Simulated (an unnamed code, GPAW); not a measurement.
# CO in line between two Ti chains: relaxation, then transmission at several levels, part 2 of 3

How well does CO in line between two Ti chains conduct once its atoms have relaxed, and how much do cheaper levels lose?

GPAW 26.7.0 and the unnamed code; unnamed-code plane waves; relaxation of the junction with the lead ends held; PAW set soft_1 (the session's first sound run).

So far. Step 2 (Relaxation): The relaxation lowered the energy of the cell by 4.01 eV.

### Step 3. Plane-wave reference (PBE)

Plane waves give the reference curve, free of the bias of atom-centred orbitals.

This step: unnamed-code plane waves; Landauer transmission by layers, zero bias; PAW set soft_1 (unnamed code).

input.yaml reads:

```yaml
crystal:
  lattice:
    - [9.0, 0.0, 0.0]
    - [0.0, 9.0, 0.0]
    - [0.0, 0.0, 38.9481]
  atoms:
    - { symbol: Ti, position: [0.5, 0.5, 0.0295264724] }
    - { symbol: Ti, position: [0.5, 0.5, 0.0885794172] }
    - { symbol: Ti, position: [0.5, 0.5, 0.147632362] }
    - { symbol: Ti, position: [0.5, 0.5, 0.2066853069] }
    - { symbol: Ti, position: [0.5, 0.5, 0.2657382517] }
    - { symbol: Ti, position: [0.5, 0.5, 0.3247911965] }
    - { symbol: Ti, position: [0.5131209461, 0.3655784482, 0.371094359] }
    - { symbol: Ti, position: [0.468941197, 0.5088326214, 0.4085254202] }
    - { symbol: C, position: [0.4905927949, 0.4707049094, 0.4591580051] }
    - { symbol: O, position: [0.4982464184, 0.4666693314, 0.490325611] }
    - { symbol: Ti, position: [0.4962545277, 0.4783380621, 0.5448522476] }
    - { symbol: Ti, position: [0.4978601799, 0.4866611355, 0.5928074869] }
    - { symbol: Ti, position: [0.5, 0.5, 0.6752088035] }
    - { symbol: Ti, position: [0.5, 0.5, 0.7342617483] }
    - { symbol: Ti, position: [0.5, 0.5, 0.7933146931] }
    - { symbol: Ti, position: [0.5, 0.5, 0.852367638] }
    - { symbol: Ti, position: [0.5, 0.5, 0.9114205828] }
    - { symbol: Ti, position: [0.5, 0.5, 0.9704735276] }
kpoints:
  mp_grid: { grid: [1, 1, 2] }
hamiltonian:
  xc: pbe
  pseudopotentials: { kind: paw, paw: { folder: soft_1 } }
scf:
  occupations: { method: fermi_dirac, width: 0.1 }
output:
  transmission:
    leads: [[0, 1]]
    e_range: [-2, 2]
    de: 0.025
    kmesh: [1, 1]
    reduced_basis: true
  write_potential: true
  write_density: true
  volumetric_format: npy
```

On the command line:

```
dft run input.yaml --threads 4 --pin off --max-ram 8192MiB --backend cpu --events-out ev --progress --plain --runs-dir out
```

Numbers of over 12 decimals in the logs are rounded to 6 here.

What it wrote:

```text
[...]
Crystal: 18 atoms, lattice volume = 3154.796 Å³
Basis set: ecut = 420 eV, 61583 PW (Γ)
Bands: 122, of which v1, the nominal top of the filled ones, is band 101 counted from 1 (100 counted from 0)
Symmetry: 1 space group operations
[...]
k-points: 2
[...]
SCF iter   1: F=—  HF=-40789.368968 eV  |F-HF|=—  |Δ(HF+E_count)|=         —  Δρ=5.26e-2  dr2=3.03e2  ethr=3.10e-3  ⟨swp⟩=7.0  Hψ=894  notcnv=0
[...]
SCF iter  18: F=-40756.264755 eV  HF=-40756.264755 eV  |F-HF|=2.96e-8  |Δ(HF+E_count)|=   8.92e-9  Δρ=6.22e-7  dr2=3.49e-8  ethr=4.95e-11  ⟨swp⟩=2.0  Hψ=366  notcnv=0
SCF 1 converged in 18 iterations: F = -40756.264755 eV  dr2 = 3.49e-8
[...]
transmission: 49 of 294 steps passed
transmission: 98 of 294 steps passed
[...]
transmission: 294 of 294 steps passed
WARN: The output density's exchange-correlation potential varies sharply where the density is thin. Do not read a vacuum level from v_tot or v_xc, or from such a field of the output density. On a cell that repeats whose density bears no net charge and no dipole along the vacuum's axis use v_es (v_loc + v_h of the components); under efield.dipole_correction with no amplitude use v_es + v_field, which holds any externa [...]
SCF converged after 18 iterations
Free energy (F): -40756.264755 eV
[...]
Internal energy: -40754.389400 eV  (E = F + TS)
E sigma→0 (E₀):  -40755.327077 eV
Entropy (-TS):   -1.875355 eV (-104.186 meV/atom)
Fermi energy:    -1.805828 eV
[...]
--- Band table (eV) ---
  k-point 0: bands = [... 97 lower, -1.8591, -1.8141, -1.8017, -1.7927, -1.7713, -1.7551, -1.7385, -1.6886, ... 38 higher]
  k-point 1: bands = [... 97 lower, -1.8633, -1.8127, -1.8024, -1.7921, -1.7719, -1.7523, -1.7392, -1.6883, ... 38 higher]
--- Transmission ---
  basis      : 717 plane waves across, 49 finite elements along
  points     : 1, standing for a mesh of 1 x 1
  filling    : by the input's occupations and mesh, since the crystals that have channels conduct as metals do. If one of these is a semiconductor, that mesh has misplaced its level
  energies   : 161 from -2.000000 to 2.000000 eV about the Fermi level, 0.025000 eV apart; the leads are filled to 0.000000 eV, and channels, transmission and decay are at 0.000000 eV
  crystal 0  : Ti1, at the sites [0, 1], period 2.3000 Å, over 27.60 Å; its Hamiltonian steps by up to 20.9 meV
    offset         : up to 0.0000 Å between an atom of the period and one for which it stands
    filled         : 26.2 meV under the level at which it is neutral
    channels       : 6.000000e0 a spin
    conductance    : 4.9132e14 S/m² at 300 K; may be off by some 0.1 % by where its bands' edges are placed, 8.1 % from the distance to neutral
  junction   : crystal 0 to crystal 0, 0.70 to 37.35 Å
    transmission   : 4.624078e-2 a spin
    error estimate : 1.015280e-4 a spin from the reduction of the transverse basis, at the most 2.012137e-2 at 0.550000 eV
    conductance    : 5.5466e12 S/m² at 300 K (5.5403e12 on every other energy)
    error estimate : 0.1 % from the energy spacing and 0.9 % from band edges of the leads and from resonances (wavevectors taken as independent; lower de), 1.0 % from the reduction of the transverse basis, 74.2 % from the steps of its leads' Hamiltonians or their offsets (lay more layers), 10.7 % from the distance to neutral
    resistance     : 1.7826e-1 Ω µm² beyond half of each lead's own
```

The job ended after 2.3 min (4 threads of Intel Xeon Platinum 8375C at 2.90GHz (Ice Lake), shared host; peak memory 4.8 GiB; 6.5 min of CPU time).

Numbers from this step:

```
free energy                                             : -40756.2648 eV
lead level                                              : 0 eV from the Fermi level
transmission at the Fermi level (one spin)              : 0.04624
open channels of the lead at the Fermi level (one spin) : 6
step of the potential along the lead                    : 20.9 meV
offset of the lead                                      : 0 Å
filling of the lead less its bulk value, in size        : 26.2 meV
conductance                                             : 0.05799 G₀
```

One spin. Table of transmission, zone mean by energy, zero at the Fermi level:

energy (eV), transmission, zone mean and a bar:
```
   -2.000       0.00 
   -1.800       0.00 
   -1.600       0.00 
   -1.400       0.02 
   -1.375       0.29 #######
   -1.200       0.02 
   -1.100       1.27 ##############################
   -1.000       0.10 ##
   -0.800       0.10 ##
   -0.600       0.06 #
   -0.400       0.05 #
   -0.200       0.04 #
    0.000       0.05 #
    0.150       0.17 ####
    0.200       0.08 ##
    0.400       0.02 #
    0.600       0.02 
    0.800       0.02 
    1.000       0.02 
    1.200       0.00 
    1.400       0.01 
    1.600       0.25 ######
    1.800       0.55 #############
    1.850       0.57 #############
    2.000       0.46 ###########
```

One spin. Open channels, zone mean against energy, zero at the Fermi level:

energy (eV), open channels, zone mean and a bar from the least value:
```
   -2.000       1.00 
   -1.900       1.00 
   -1.800       1.00 
   -1.700       1.00 
   -1.600       1.00 
   -1.500       1.00 
   -1.400       1.00 
   -1.300       1.00 
   -1.200       3.00 ############
   -1.100       3.00 ############
   -1.000       3.00 ############
   -0.900       4.00 ##################
   -0.800       4.00 ##################
   -0.700       4.00 ##################
   -0.600       4.00 ##################
   -0.500       4.00 ##################
   -0.400       4.00 ##################
   -0.300       4.00 ##################
   -0.200       4.00 ##################
   -0.100       4.00 ##################
    0.000       6.00 ##############################
    0.100       6.00 ##############################
    0.200       6.00 ##############################
    0.300       6.00 ##############################
    0.400       6.00 ##############################
    0.500       6.00 ##############################
    0.600       6.00 ##############################
    0.700       6.00 ##############################
    0.800       6.00 ##############################
    0.900       6.00 ##############################
    1.000       6.00 ##############################
    1.100       4.00 ##################
    1.200       4.00 ##################
    1.300       4.00 ##################
    1.400       4.00 ##################
    1.500       4.00 ##################
    1.600       4.00 ##################
    1.700       2.00 ######
    1.800       2.00 ######
    1.900       2.00 ######
    2.000       2.00 ######
```

Crystal 0, spin -, k parallel (0, 0); distinct values, listed up to 1.5 1/Å. Im kz of the slowest decaying states against energy, zero at the Fermi level:

```csv
energy (eV),decay 1 (Å⁻¹),decay 2 (Å⁻¹),decay 3 (Å⁻¹),decay 4 (Å⁻¹)
-2.000,0.427,0.427,0.483,0.913
-1.800,0.363,0.363,0.430,0.872
-1.600,0.283,0.283,0.370,0.828
-1.400,0.165,0.165,0.302,0.780
-1.200,0.215,0.728,0.738,0.900
-1.000,0.0545,0.670,0.680,0.868
-0.800,0.604,0.614,0.834,0.834
-0.600,0.526,0.538,0.798,0.798
-0.400,0.431,0.444,0.759,0.760
-0.200,0.301,0.317,0.719,0.719
0.000,0.674,0.674,0.901,1.05
0.200,0.624,0.625,0.871,1.02
0.400,0.568,0.568,0.839,0.992
0.600,0.499,0.499,0.807,0.963
0.800,0.403,0.403,0.772,0.932
1.000,0.0291,0.737,0.900,1.06
1.200,0.264,0.264,0.699,0.867
1.400,0.305,0.305,0.660,0.833
1.600,0.324,0.324,0.617,0.798
1.800,0.259,0.262,0.333,0.333
2.000,0.333,0.333,0.373,0.374
```

Crystal 0, spin -, k parallel (0, 0). Re kz of states that move upwards against energy, zero at the Fermi level:

```csv
energy (eV),channel 1 (Å⁻¹),channel 2 (Å⁻¹),channel 3 (Å⁻¹),channel 4 (Å⁻¹),channel 5 (Å⁻¹),channel 6 (Å⁻¹)
-2.0000,0.290,-,-,-,-,-
-1.7500,0.356,-,-,-,-,-
-1.5000,0.416,-,-,-,-,-
-1.2500,-1.25,-1.25,0.471,-,-,-
-1.0000,-1.08,-1.08,0.525,-,-,-
-0.7500,-0.968,-0.968,0.222,0.576,-,-
-0.5000,-0.879,-0.879,0.315,0.627,-,-
-0.2500,-0.799,-0.799,0.384,0.676,-,-
0.0000,-0.723,-0.722,0.0375,0.102,0.441,0.723
0.2500,-0.646,-0.645,0.372,0.382,0.491,0.771
0.5000,-0.563,-0.563,0.536,0.537,0.543,0.817
0.7500,-0.461,-0.461,0.578,0.676,0.681,0.862
1.0000,-0.141,0.0990,0.617,0.810,0.813,0.907
1.2500,0.655,0.951,0.951,0.955,-,-
1.5000,0.691,0.996,1.13,1.14,-,-
1.7500,0.727,1.04,-,-,-,-
2.0000,0.762,1.09,-,-,-,-
```

The electrostatic potential energy of an electron (with the applied field's), less the Fermi level, planar mean oscillates, so the rows of the table below give means over windows of 2.31 Å about each position, cut where the curve ends. Its first 14 maxima inside the range that stand out by 2 % of the span (Å: eV): 2.3: 3.07, 4.6: 3.07, 6.9: 3.06, 9.2: 3.07, 11.5: 3.06, 13.6: 2.41, 15.1: 1.66, 17.2: 3.12, 18.5: 2.88, 19.8: 3.04, 22.2: 2.77, 24.7: 3.30, 27.4: 3.16, 29.7: 3.05. Its first 14 minima: 1.2: 1.64, 3.5: 1.63, 5.8: 1.64, 8.1: 1.63, 10.4: 1.63, 12.7: 1.60, 14.6: 1.50, 15.9: 1.38, 17.9: 2.37, 19.0: 2.55, 21.2: 1.56, 23.1: 1.64, 26.3: 1.53, 28.6: 1.70.

Electrostatic potential energy of an electron (with the applied field's), less the Fermi level, planar mean against z; means over each step:

z (Å), electrostatic potential energy of an electron (with the applied field's), less the Fermi level, planar mean (eV) and a bar from the least value:
```
     1.16       2.35 ####################
     3.46       2.34 ####################
     5.77       2.35 ####################
     8.08       2.34 ###################
    10.39       2.34 ###################
    12.70       2.16 ###############
    15.01       1.59 
    17.32       2.60 ##########################
    19.63       2.68 ############################
    21.94       2.07 ############
    24.25       2.75 ##############################
    26.56       2.30 ###################
    28.87       2.38 #####################
    31.18       2.34 ###################
    33.49       2.36 ####################
    35.80       2.34 ###################
    38.11       2.18 ###############
```

The valence density, planar mean oscillates, so the rows of the table below give means over windows of 2.31 Å about each position, cut where the curve ends. Its first 14 maxima inside the range that stand out by 2 % of the span (Å: e/Å³): 1.2: 0.135, 3.5: 0.135, 5.8: 0.135, 8.1: 0.135, 10.4: 0.134, 12.7: 0.139, 14.4: 0.147, 15.9: 0.141, 17.6: 0.0397, 19.0: 0.0837, 21.2: 0.136, 23.1: 0.135, 26.3: 0.134, 28.6: 0.135. Its first 14 minima: 2.3: 0.0206, 4.6: 0.0206, 6.9: 0.0205, 9.2: 0.0207, 11.5: 0.0205, 13.6: 0.0320, 15.1: 0.0529, 16.9: 0.0201, 18.2: 0.0351, 20.2: 0.0101, 22.2: 0.0353, 24.7: 0.00927, 27.4: 0.0218, 29.7: 0.0203.

Valence density, planar mean against z; means over each step:

z (Å), valence density, planar mean (e/Å³) and a bar from the least value:
```
     1.16      0.064 #############
     3.46      0.064 #############
     5.77      0.064 #############
     8.08      0.064 #############
    10.39      0.064 #############
    12.70      0.069 ###############
    15.01      0.105 ##############################
    17.32      0.039 ##
    19.63      0.043 ####
    21.94      0.087 ######################
    24.25      0.035 
    26.56      0.063 ############
    28.87      0.064 #############
    31.18      0.064 #############
    33.49      0.064 #############
    35.80      0.064 #############
    38.11      0.075 #################
```

The largest of the program's own error estimates on the conductance is 74 %. T at the Fermi level is 0.0462 of 6 open channels a spin.

### Step 4. GPAW, dzp

Localised orbitals split the wire into layers that couple to their neighbours alone, which is what the Green's function method needs; double zeta with polarisation is the usual level for numbers.

This step: GPAW LCAO, PAW setups; Landauer transmission from Green's functions with principal layers (ASE), zero bias (GPAW 26.7.0).

run.py reads:

```python
import json
import numpy as np
from ase import Atoms
from ase.transport.calculators import TransportCalculator
from gpaw import GPAW, FermiDirac
from gpaw.lcao.tools import get_lcao_hamiltonian
from scipy.linalg import eigh

# The junction with lead layers at both ends, along the third cell vector
device = Atoms(
    ['Ti', 'Ti', 'Ti', 'Ti', 'Ti', 'Ti', 'Ti', 'Ti', 'C', 'O', 'Ti', 'Ti', 'Ti', 'Ti', 'Ti', 'Ti', 'Ti', 'Ti'],
    positions=[
        [4.50000, 4.50000, 1.15000],
        [4.50000, 4.50000, 3.45000],
        [4.50000, 4.50000, 5.75000],
        [4.50000, 4.50000, 8.05000],
        [4.50000, 4.50000, 10.35000],
        [4.50000, 4.50000, 12.65000],
        [4.61809, 3.29021, 14.45342],
        [4.22047, 4.57949, 15.91129],
        [4.41534, 4.23634, 17.88333],
        [4.48422, 4.20002, 19.09725],
        [4.46629, 4.30504, 21.22096],
        [4.48074, 4.37995, 23.08873],
        [4.50000, 4.50000, 26.29810],
        [4.50000, 4.50000, 28.59810],
        [4.50000, 4.50000, 30.89810],
        [4.50000, 4.50000, 33.19810],
        [4.50000, 4.50000, 35.49810],
        [4.50000, 4.50000, 37.79810]],
    cell=[[9.0, 0.0, 0.0], [0.0, 9.0, 0.0], [0.0, 0.0, 38.9481]],
    pbc=True)

# One principal layer of the lead: the first 5 atoms of the device
lead = Atoms(
    ['Ti', 'Ti', 'Ti', 'Ti', 'Ti'],
    positions=[
        [4.50000, 4.50000, 1.15000],
        [4.50000, 4.50000, 3.45000],
        [4.50000, 4.50000, 5.75000],
        [4.50000, 4.50000, 8.05000],
        [4.50000, 4.50000, 10.35000]],
    cell=[[9.0, 0.0, 0.0], [0.0, 9.0, 0.0], [0.0, 0.0, 11.5]],
    pbc=True)

settings = dict(mode='lcao', basis='dzp', xc='PBE', h=0.18,
                occupations=FermiDirac(0.1), maxiter=250,
                mixer=dict(beta=0.1, nmaxold=8, weight=100.0),
                convergence=dict(density=0.0001))
energies = np.arange(-2, 2 + 1e-9, 0.025)
eta = 0.0001
n1, n2 = 1, 1
# k and -k transmit alike, so half of the mesh across the current serves
mesh = [(i, j) for i in range(n1) for j in range(n2) if (i, j) <= (-i % n1, -j % n2)]
weights = np.array([1 if (i, j) == (-i % n1, -j % n2) else 2 for i, j in mesh]) / (n1 * n2)

# [... helper functions left out ...]
fermi_lead = ground_state(lead, (1, 1, 10), 'lead.txt')
fermi_device = ground_state(device, (1, 1, 2), 'device.txt')
# [... loop over the mesh left out, but for ...]
        # Shift the lead onto the potential of the device's first layer
        shift = ((H[:, 0, 0] - H0[:, 0, 0]) / S0[0, 0]).real.mean()
# [...]
kT = 8.617333e-5 * 300
bias = [0.1, 0.2, 0.5, 1.0, 1.5, 2.0]
# [... integrals and printing left out ...]
```

On the command line:

```
OMP_NUM_THREADS=1 OPENBLAS_NUM_THREADS=1 python run.py
```

What it wrote:

```text
basis functions: device 490, principal layer 145
Fermi level: lead -2.0137 eV, device -1.9911 eV; lead shifted by -0.0081 eV
largest coupling past the next layer 1.94e-07 eV, largest misfit of the first layer 0.059 eV
  E-E_F (eV)   T (one spin)  [channel counts left out]
    -2.000    8.7844e-04
    -1.975    9.6470e-04
    -1.950    1.0576e-03
    -1.925    1.1574e-03
    -1.900    1.2646e-03
    -1.875    1.3795e-03
    -1.850    1.5026e-03
    -1.825    1.6348e-03
    -1.800    1.7768e-03
    -1.775    1.9300e-03
    -1.750    2.0960e-03
    -1.725    2.2771e-03
    -1.700    2.4766e-03
    -1.675    2.6991e-03
    -1.650    2.9514e-03
    -1.625    3.2440e-03
[...]
1.825    4.4030e-01
     1.850    4.1945e-01
     1.875    3.9408e-01
     1.900    3.6677e-01
     1.925    3.4024e-01
     1.950    3.2799e-01
     1.975    3.6738e-01
     2.000    1.6845e-01
conductance at 300 K: 0.051288 G0 a cell; thermopower -26.93 uV/K
current from the zero-bias T(E) at 0.1 V: 0.4053 uA
current from the zero-bias T(E) at 0.2 V: 0.86796 uA
current from the zero-bias T(E) at 0.5 V: 2.4678 uA
current from the zero-bias T(E) at 1.0 V: 3.7028 uA
current from the zero-bias T(E) at 1.5 V: 5.0773 uA
current from the zero-bias T(E) at 2.0 V: 6.28 uA
```

Numbers from this step:

| Item | Value |
| --- | --- |
| conductance | 0.05129 G₀ |
| largest coupling past the next principal layer | 1.94e-7 eV |
| largest misfit of the first principal layer | 0.05892 eV |
| shift that aligns the lead | -0.008081 eV |
| basis functions of the junction | 490 |
| basis functions of a principal layer | 145 |
| transmission at the Fermi level (one spin) | 0.04919 |

One spin. The transmission, zone mean by energy, zero at the Fermi level:

energy (eV), transmission, zone mean and a bar:
```
   -2.000      0.001 
   -1.900      0.001 
   -1.800      0.002 
   -1.700      0.002 
   -1.600      0.004 
   -1.500      0.007 
   -1.425      0.079 ####
   -1.400      0.016 #
   -1.300      0.006 
   -1.225      0.629 ##############################
   -1.200      0.355 #################
   -1.100      0.023 #
   -1.000      0.036 ##
   -0.900      0.044 ##
   -0.800      0.054 ###
   -0.700      0.092 ####
   -0.600      0.040 ##
   -0.500      0.037 ##
   -0.400      0.037 ##
   -0.300      0.036 ##
   -0.200      0.037 ##
   -0.100      0.041 ##
    0.000      0.049 ##
    0.100      0.076 ####
    0.150      0.240 ###########
    0.200      0.078 ####
    0.300      0.032 #
    0.400      0.020 #
    0.500      0.016 #
    0.600      0.015 #
    0.700      0.016 #
    0.800      0.017 #
    0.900      0.014 #
    1.000      0.010 
    1.100      0.008 
    1.200      0.004 
    1.300      0.003 
    1.400      0.017 #
    1.500      0.066 ###
    1.600      0.264 #############
    1.700      0.419 ####################
    1.775      0.459 ######################
    1.800      0.454 ######################
    1.900      0.367 #################
    2.000      0.168 ########
```

Not self-consistent under bias; the bias window is split evenly. The current through one cell, from the zero-bias transmission by bias:

```csv
bias (V),"current through one cell, from the zero-bias transmission (μA)"
0.100,0.405
0.200,0.868
0.500,2.47
1.000,3.70
1.500,5.08
2.000,6.28
```

Transmission of the three most open eigenchannels against energy, zero at the Fermi level:

```csv
energy (eV),channel 1,channel 2,channel 3
-2.000,8.8e-4,1.9e-9,0
-1.900,0.00126,1.8e-9,0
-1.800,0.00178,1.7e-9,0
-1.700,0.00248,1.6e-9,0
-1.600,0.00359,1.4e-9,0
-1.500,0.00667,1.2e-9,0
-1.400,0.0164,1.1e-9,0
-1.300,0.00368,0.00239,3.6e-4
-1.200,0.289,0.0653,8.3e-4
-1.100,0.0166,0.00512,0.00130
-1.000,0.0293,0.00412,0.00244
-0.900,0.0348,0.00597,0.00279
-0.800,0.0387,0.0120,0.00280
-0.700,0.0551,0.0345,0.00259
-0.600,0.0365,0.00229,0.00101
-0.500,0.0345,0.00178,8.9e-4
-0.400,0.0322,0.00302,0.00128
-0.300,0.0300,0.00558,8.3e-4
-0.200,0.0280,0.00885,4.4e-4
-0.100,0.0274,0.0130,1.7e-4
0.000,0.0335,0.0155,1.1e-4
0.100,0.0591,0.0156,0.00145
0.200,0.0595,0.0152,0.00271
0.300,0.0214,0.00743,0.00306
0.400,0.0123,0.00404,0.00357
0.500,0.0102,0.00396,0.00208
0.600,0.0105,0.00346,0.00136
0.700,0.0117,0.00285,9.9e-4
0.800,0.0142,0.00206,6.2e-4
0.900,0.0123,0.00194,1.1e-5
1.000,0.00921,6.7e-4,9.1e-6
1.100,0.00744,2.7e-4,3.3e-6
1.200,0.00351,7.8e-4,1.7e-5
1.300,0.00219,8.5e-4,6.8e-6
1.400,0.0163,7.0e-4,3.4e-6
1.500,0.0654,6.7e-4,6.7e-7
1.600,0.263,6.6e-4,4.7e-10
1.700,0.418,7.3e-4,3.7e-10
1.800,0.453,7.9e-4,2.9e-10
1.900,0.366,6.8e-4,2.3e-10
2.000,0.163,0.00564,9.3e-11
```

At the Fermi level T is 0.0492 against 0.0462 in plane waves. Couplings past the next layer reach 1.9e-7 eV, small enough to drop; the matrix elements of the cell's first layer differ from the bulk lead's by up to 0.059 eV. That layer keeps its own values in the calculation, and only beyond it is the lead taken as perfect. The Fermi levels of lead and junction count from different zeros of potential, one for each periodic cell; with both set to zero, the small remaining shift is what aligns them. By hand: G = 0.05129 × 77.48 μS = 3.97 μS, a resistance of 252 kΩ; at 0.1 V a linear junction would pass 0.397 μA, and the integral over the bias window gives 0.405 μA.

[end of part 2 of 3]

[Logs are printed without paths, hosts, clocks, repeated set-up lines and the standing remarks that a program may print on its own settings, such as how far it seeks lower states.]

[Hosts, paths, dates, database ids (printed as entryN), source tags and the programs' standing remarks are cut or masked in the printed files.]
